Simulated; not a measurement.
# Amorphous ZrO2: valence band and core levels, part 3 of 7

Aim: make a small model of amorphous ZrO2 and see how disorder spreads its core levels and valence spectrum.

DFT, LDA, plane-wave PAW, default files, scalar-relativistic.

So far. Step 3 (Dynamics at 3500 K): Beyond half the shortest lattice vector, 3.9 Å, g(r) counts periodic images.

### 4. Dynamics at 1925 K

A short run with the thermostat set to 1925 K, starting from rest and too brief to equilibrate, lets it settle further; the cutoff and mesh are cut down, since only a plausible structure is wanted.

input.yaml reads:

```yaml
crystal:
  lattice:
    - [7.7870889383, 0.0, 0.0]
    - [0.0, 7.7870889383, 0.0]
    - [0.0, 0.0, 7.7870889383]
  atoms:
    - { symbol: Zr, position: [0.6076567306, 0.6946697542, 0.712714795] }
    - { symbol: Zr, position: [0.4096041662, -0.0568135403, 0.4816473064] }
    - { symbol: Zr, position: [0.4403824061, 0.9930031798, 0.9451625916] }
    - { symbol: Zr, position: [0.9038110749, 0.9019629558, -0.0296687345] }
    - { symbol: Zr, position: [0.3725553138, 0.3813729835, 0.154562054] }
    - { symbol: Zr, position: [0.1455795513, 0.256036595, 0.5595294247] }
    - { symbol: Zr, position: [0.7464178771, 0.300342633, 0.7558796173] }
    - { symbol: Zr, position: [1.1151640005, 0.6252424758, 0.8499454113] }
    - { symbol: Zr, position: [0.6913413732, 0.1138432405, 0.3797778311] }
    - { symbol: Zr, position: [1.0109886254, 0.2438090152, 0.0691680342] }
    - { symbol: Zr, position: [0.6269777179, 0.6739243544, 0.1519440486] }
    - { symbol: Zr, position: [0.0803471714, 0.6268502905, 0.3407665721] }
    - { symbol: O, position: [0.0945862757, 0.7880034324, 1.109310254] }
    - { symbol: O, position: [0.8910170141, 0.70723798, 0.7564248834] }
    - { symbol: O, position: [0.1588254071, 0.5140572476, 0.5723121561] }
    - { symbol: O, position: [0.647792127, 0.130461242, 0.8868565832] }
    - { symbol: O, position: [0.3022779664, 0.1094697243, 0.6864549307] }
    - { symbol: O, position: [0.5809833964, 0.4871527056, 0.9143446633] }
    - { symbol: O, position: [0.6811141805, 0.4733260201, 0.5932083519] }
    - { symbol: O, position: [0.4902923317, 0.2502196701, 0.3989004005] }
    - { symbol: O, position: [0.4913402058, -0.0792160876, 0.1974500768] }
    - { symbol: O, position: [0.7807385378, 0.456186549, 0.2395348612] }
    - { symbol: O, position: [0.1624311905, 0.4820592876, 0.0906296058] }
    - { symbol: O, position: [-0.021370594, 0.090606211, 0.8305209442] }
    - { symbol: O, position: [0.6228703877, -0.0290475099, 0.6089894961] }
    - { symbol: O, position: [-0.1050267806, 0.2555524465, 0.4900515945] }
    - { symbol: O, position: [0.1815042517, 0.8285587932, 0.4594947783] }
    - { symbol: O, position: [0.9932593607, 0.3761344278, 0.8287451479] }
    - { symbol: O, position: [0.8597997256, 0.0734112408, 1.1635177984] }
    - { symbol: O, position: [0.4285495664, 0.5928248982, 0.2573794259] }
    - { symbol: O, position: [0.2858254781, 0.173596041, -0.0027212006] }
    - { symbol: O, position: [0.1675173462, 0.2434206846, 0.3084215449] }
    - { symbol: O, position: [0.6505215358, 0.8390262076, -0.0541648152] }
    - { symbol: O, position: [0.4965414895, 0.6901739887, 0.4966821503] }
    - { symbol: O, position: [0.3684890199, 0.6925358962, 0.8289653734] }
    - { symbol: O, position: [0.8310556236, 0.7719275953, 0.2564458784] }
kpoints:
  mp_grid: { grid: [1, 1, 1] }
scf:
  occupations: { method: fermi_dirac, width: 0.1 }
  n_extra_bands: 24
hamiltonian:
  xc: lda
  pseudopotentials: { kind: paw }
output:
  forces: true
basis:
  ecutwfc: 320
md:
  timestep: 1.5
  n_steps: 120
  ensemble: nvt_langevin
  temperature: 1925
  seed: 1
```

Run with:

```sh
> dft run input.yaml --threads 8 --pin off --max-ram 40960MiB --backend cuda --events-out ev --progress --plain --runs-dir out
```

Numbers of over 12 decimals in the logs are rounded to 6 here.

Log:

```text
[...]
Crystal: 36 atoms, lattice volume = 472.199 Å³
Basis set: ecut = 320 eV, 6187 PW (Γ)
Bands: 168, of which v1, the nominal top of the filled ones, is band 144 counted from 1 (143 counted from 0)
Symmetry: 1 space group operations
k-points: 1
[...]
SCF iter   1: F=—  HF=-62289.354062 eV  |F-HF|=—  |Δ(HF+E_count)|=         —  Δρ=2.58e-2  dr2=2.37e0  ethr=1.77e-3  ⟨swp⟩=5.0  Hψ=636  notcnv=0
[...]
SCF iter   2: F=—  HF=-62288.925732 eV  |F-HF|=—  |Δ(HF+E_count)|=   4.28e-1  Δρ=1.08e-2  dr2=5.35e-1  ethr=8.23e-4  ⟨swp⟩=2.0  Hψ=312  notcnv=0  defer=1
[...]
SCF iter  12: F=-62288.832955 eV  HF=-62288.832955 eV  |F-HF|=9.33e-9  |Δ(HF+E_count)|=   6.02e-9  Δρ=2.28e-6  dr2=2.42e-8  ethr=1.25e-11  ⟨swp⟩=4.0  Hψ=491  notcnv=0
SCF 1 converged in 12 iterations: F = -62288.832955 eV  dr2 = 2.42e-8
[...]
md step     0: t =     0.00 fs  T =     0.0 K  F+E_penalty+E_count = -62288.83295539 eV  E_kin = 0.000000 eV  (12 SCF iters)
[...]
SCF 2 converged in 8 iterations: F = -62288.943672 eV  dr2 = 2.85e-9
md step     1: t =     1.50 fs  T =    75.3 K  F+E_penalty+E_count = -62288.94367201 eV  E_kin = 0.350238 eV  (8 SCF iters)
[...]
SCF 3 converged in 8 iterations: F = -62289.272119 eV  dr2 = 2.03e-8
[...]
SCF 5 converged in 9 iterations: F = -62290.406113 eV  dr2 = 3.16e-8
[...]
SCF 7 converged in 7 iterations: F = -62291.808539 eV  dr2 = 3.23e-8
[...]
SCF 9 converged in 7 iterations: F = -62293.127846 eV  dr2 = 3.35e-8
[...]
SCF 11 converged in 10 iterations: F = -62294.155876 eV  dr2 = 1.52e-8
[...]
SCF 13 converged in 7 iterations: F = -62294.867520 eV  dr2 = 2.10e-8
[...]
SCF 15 converged in 7 iterations: F = -62295.283406 eV  dr2 = 2.55e-8
[...]
SCF 17 converged in 7 iterations: F = -62295.373752 eV  dr2 = 2.85e-8
[...]
SCF 19 converged in 7 iterations: F = -62295.305768 eV  dr2 = 3.40e-8
[...]
SCF 21 converged in 10 iterations: F = -62295.138035 eV  dr2 = 1.61e-8
[...]
SCF 23 converged in 7 iterations: F = -62294.966875 eV  dr2 = 2.91e-8
[...]
SCF 25 converged in 7 iterations: F = -62294.847083 eV  dr2 = 2.37e-8
[...]
SCF 27 converged in 7 iterations: F = -62294.661155 eV  dr2 = 2.30e-8
[...]
SCF 29 converged in 7 iterations: F = -62294.351257 eV  dr2 = 2.20e-8
[...]
SCF 31 converged in 10 iterations: F = -62293.914776 eV  dr2 = 1.64e-8
[...]
SCF 33 converged in 7 iterations: F = -62293.748239 eV  dr2 = 1.70e-8
[...]
SCF 35 converged in 7 iterations: F = -62293.667318 eV  dr2 = 2.15e-8
[...]
SCF 37 converged in 7 iterations: F = -62293.752907 eV  dr2 = 2.77e-8
md step    36: t =    54.00 fs  T =  1908.7 K  F+E_penalty+E_count = -62293.75290667 eV  E_kin = 8.881882 eV  (7 SCF iters)
[... from here on, the SCF cycles and remarks between the steps are left out ...]
md step    37: t =    55.50 fs  T =  1912.6 K  F+E_penalty+E_count = -62293.78798287 eV  E_kin = 8.899850 eV  (8 SCF iters)
md step    38: t =    57.00 fs  T =  1900.1 K  F+E_penalty+E_count = -62293.75108905 eV  E_kin = 8.841617 eV  (8 SCF iters)
md step    39: t =    58.50 fs  T =  1875.4 K  F+E_penalty+E_count = -62293.64765747 eV  E_kin = 8.726686 eV  (7 SCF iters)
md step    40: t =    60.00 fs  T =  1792.3 K  F+E_penalty+E_count = -62293.50830716 eV  E_kin = 8.340433 eV  (10 SCF iters)
md step    41: t =    61.50 fs  T =  1736.8 K  F+E_penalty+E_count = -62293.39545548 eV  E_kin = 8.081952 eV  (8 SCF iters)
md step    42: t =    63.00 fs  T =  1714.2 K  F+E_penalty+E_count = -62293.35393406 eV  E_kin = 7.976639 eV  (7 SCF iters)
md step    43: t =    64.50 fs  T =  1830.1 K  F+E_penalty+E_count = -62293.34055791 eV  E_kin = 8.516033 eV  (8 SCF iters)
md step    44: t =    66.00 fs  T =  1877.1 K  F+E_penalty+E_count = -62293.36974819 eV  E_kin = 8.734937 eV  (7 SCF iters)
md step    45: t =    67.50 fs  T =  1957.5 K  F+E_penalty+E_count = -62293.51939026 eV  E_kin = 9.108962 eV  (8 SCF iters)
md step    46: t =    69.00 fs  T =  1965.5 K  F+E_penalty+E_count = -62293.72547631 eV  E_kin = 9.146290 eV  (7 SCF iters)
md step    47: t =    70.50 fs  T =  2063.6 K  F+E_penalty+E_count = -62293.91932070 eV  E_kin = 9.602585 eV  (8 SCF iters)
md step    48: t =    72.00 fs  T =  2079.7 K  F+E_penalty+E_count = -62294.12459848 eV  E_kin = 9.677583 eV  (7 SCF iters)
md step    49: t =    73.50 fs  T =  2220.7 K  F+E_penalty+E_count = -62294.33114868 eV  E_kin = 10.333688 eV  (7 SCF iters)
md step    50: t =    75.00 fs  T =  2185.8 K  F+E_penalty+E_count = -62294.49376622 eV  E_kin = 10.171090 eV  (10 SCF iters)
md step    51: t =    76.50 fs  T =  2207.7 K  F+E_penalty+E_count = -62294.59743013 eV  E_kin = 10.273249 eV  (7 SCF iters)
md step    52: t =    78.00 fs  T =  2136.4 K  F+E_penalty+E_count = -62294.62358931 eV  E_kin = 9.941537 eV  (7 SCF iters)
md step    53: t =    79.50 fs  T =  2099.9 K  F+E_penalty+E_count = -62294.56586640 eV  E_kin = 9.771359 eV  (8 SCF iters)
md step    54: t =    81.00 fs  T =  2044.8 K  F+E_penalty+E_count = -62294.42164519 eV  E_kin = 9.515366 eV  (7 SCF iters)
[...]
SCF iter   1: F=—  HF=-62294.212948 eV  |F-HF|=—  |Δ(HF+E_count)|=         —  Δρ=5.33e-4  dr2=9.22e-4  ethr=2.25e-6  ⟨swp⟩=4.0  Hψ=491  notcnv=0  defer=5
[...]
SCF iter   2: F=—  HF=-62294.212700 eV  |F-HF|=—  |Δ(HF+E_count)|=   2.48e-4  Δρ=2.47e-4  dr2=1.53e-4  ethr=3.20e-7  ⟨swp⟩=2.0  Hψ=252  notcnv=0  defer=5
[...]
SCF iter   8: F=-62294.213269 eV  HF=-62294.213269 eV  |F-HF|=1.75e-9  |Δ(HF+E_count)|=   2.87e-9  Δρ=1.15e-6  dr2=5.93e-9  ethr=1.25e-11  ⟨swp⟩=4.0  Hψ=427  notcnv=0
SCF 56 converged in 8 iterations: F = -62294.213269 eV  dr2 = 5.93e-9
md step    55: t =    82.50 fs  T =  2092.0 K  F+E_penalty+E_count
```

Elapsed: 19 s, on 1 × NVIDIA GB200 with 8 threads of Arm Neoverse V2, shared host; peak memory 1 GiB.

Rows from the run:

```
time (fs)  T (K)  potential (meV/atom)
      0.0      0                   0.0
     12.0   1252                -119.3
     24.0   1978                -181.7
     36.0   1857                -167.1
     48.0   1814                -136.5
     60.0   1792                -129.9
     72.0   2080                -147.0
     84.0   1912                -141.3
     96.0   1448                 -97.9
    108.0   1871                -144.2
    120.0   1575                -131.4
    132.0   1986                -167.7
    144.0   1713                -173.6
    156.0   1929                -213.3
    168.0   2035                -209.1
    180.0   1879                -207.1
```

Mean square displacement at the end: Zr 0.25 Å², O 0.38 Å².

Positions (Å) and forces (eV/Å) at 180.0 fs:

```xyz
36
Lattice="7.787 0.000 0.000 0.000 7.787 0.000 0.000 0.000 7.787" Properties=species:S:1:pos:R:3:forces:R:3 pbc="T T T"
Zr    4.711    5.007    5.870    1.399   -4.960   -3.603
Zr    3.443   -0.650    4.000   -4.266   -1.342   -3.359
Zr    2.996    7.350    7.261    0.409    0.447    1.056
Zr    6.564    7.167   -0.155    0.343   -1.133    0.460
Zr    3.010    2.579    0.962    1.432   -0.100    1.110
Zr    1.191    2.086    3.979    0.943   -1.259    1.187
Zr    5.497    1.859    6.007   -1.932    0.913   -0.971
Zr    8.259    4.736    6.273    0.166    0.790    0.684
Zr    5.784    1.078    3.020   -0.878    1.838   -0.788
Zr    7.719    2.207    0.440   -1.762   -0.333   -0.497
Zr    4.806    5.054    1.867    0.751   -1.975    1.509
Zr    0.494    5.137    2.205    2.069   -1.220   -1.088
O     0.550    6.175    7.946    1.222    0.290    0.743
O     6.863    6.068    6.013   -1.199   -2.270   -1.738
O     0.890    3.835    4.543    0.671    1.088   -0.098
O     4.664    0.736    7.456    0.062   -1.776   -0.244
O     2.555    0.712    5.202   -0.709    0.014   -0.227
O     4.235    3.138    7.352   -0.433    2.004    0.406
O     4.531    3.210    4.970    0.812   -1.274   -0.542
O     3.835    1.204    2.372    0.653    0.015    1.388
O     3.624   -1.318    1.833   -1.646    2.920   -0.444
O     6.171    3.323    1.582    0.836   -0.895    0.229
O     1.073    3.842    0.201    1.873    0.025   -0.530
O    -0.300    0.806    6.663   -1.501    0.201    1.076
O     5.103    0.043    4.694    1.796    2.821    0.182
O    -0.739    1.930    4.361   -0.448   -1.371   -1.375
O     1.259    6.321    3.369    1.677    1.071    0.534
O     6.880    3.142    6.568    0.874    3.028    0.468
O     6.768    0.590    9.232    0.889    0.948    0.443
O     3.153    3.963    2.430    0.250   -0.473   -1.450
O     2.021    1.113    0.009   -1.718    0.375    0.879
O     1.017    2.482    2.083    0.898   -0.589    2.236
O     4.756    5.968   -0.351    1.054    1.736    5.045
O     4.721    5.637    4.013    0.183   -1.070   -1.324
O     2.891    5.783    5.913   -1.854    1.043   -0.728
O     6.670    6.019    2.217   -2.917    0.473   -0.627
```

From the last frames. The pair distribution g(r) by r; read off at these points:

```
r (Å)    O–O    O–Zr  Zr–Zr
 0.03      0       0      0
 0.24      0       0      0
 0.37      0       0      0
 0.58      0       0      0
 0.78      0       0      0
 0.99      0       0      0
 1.12      0       0      0
 1.33      0       0      0
 1.53      0       0      0
 1.74      0  0.0793      0
 1.87      0    3.00      0
 2.08      0    3.27      0
 2.28  0.184    2.34      0
 2.42   1.43    2.05      0
 2.62   1.95   0.626      0
 2.83   2.48   0.329      0
 3.03   1.28   0.260   1.25
 3.10   1.57   0.498   1.89
 3.17   1.45   0.381   2.00
 3.37  0.526   0.568   1.09
 3.58   1.08   0.599   3.07
 3.71   1.25   0.434   1.39
 3.78   1.31   0.435   2.41
 3.92  0.733   0.951  0.437
 4.05   1.24    1.24   1.28
 4.12  0.789    1.41   1.46
 4.33  0.908    1.38  0.818
 4.46  0.865    1.50   1.01
 4.67  0.681    1.14  0.835
 4.87  0.686    1.66  0.928
 5.08  0.864    1.02  0.706
 5.21   1.14   0.899  0.247
 5.42  0.987   0.824  0.848
```

Beyond half the shortest lattice vector, 3.9 Å, g(r) counts periodic images.

This step gave:

```
free energy       : -62296.2869 eV
Fermi energy      : 10.28 eV
gap by band count : 2.760 eV
```

(Part 3 of 7 ends here.)

[Logs are printed without paths, hosts, clocks, repeated set-up lines and the standing remarks that a program may print on its own settings, such as how far it seeks lower states.]

[Hosts, paths, dates, database ids (printed as entryN), source tags and the programs' standing remarks are cut or masked in the printed files.]

[Maps of the electrostatic potential energy from the program leave out the sawtooth potential of an applied field or a dipole correction, so their vacuum need not be flat; work functions include it.]
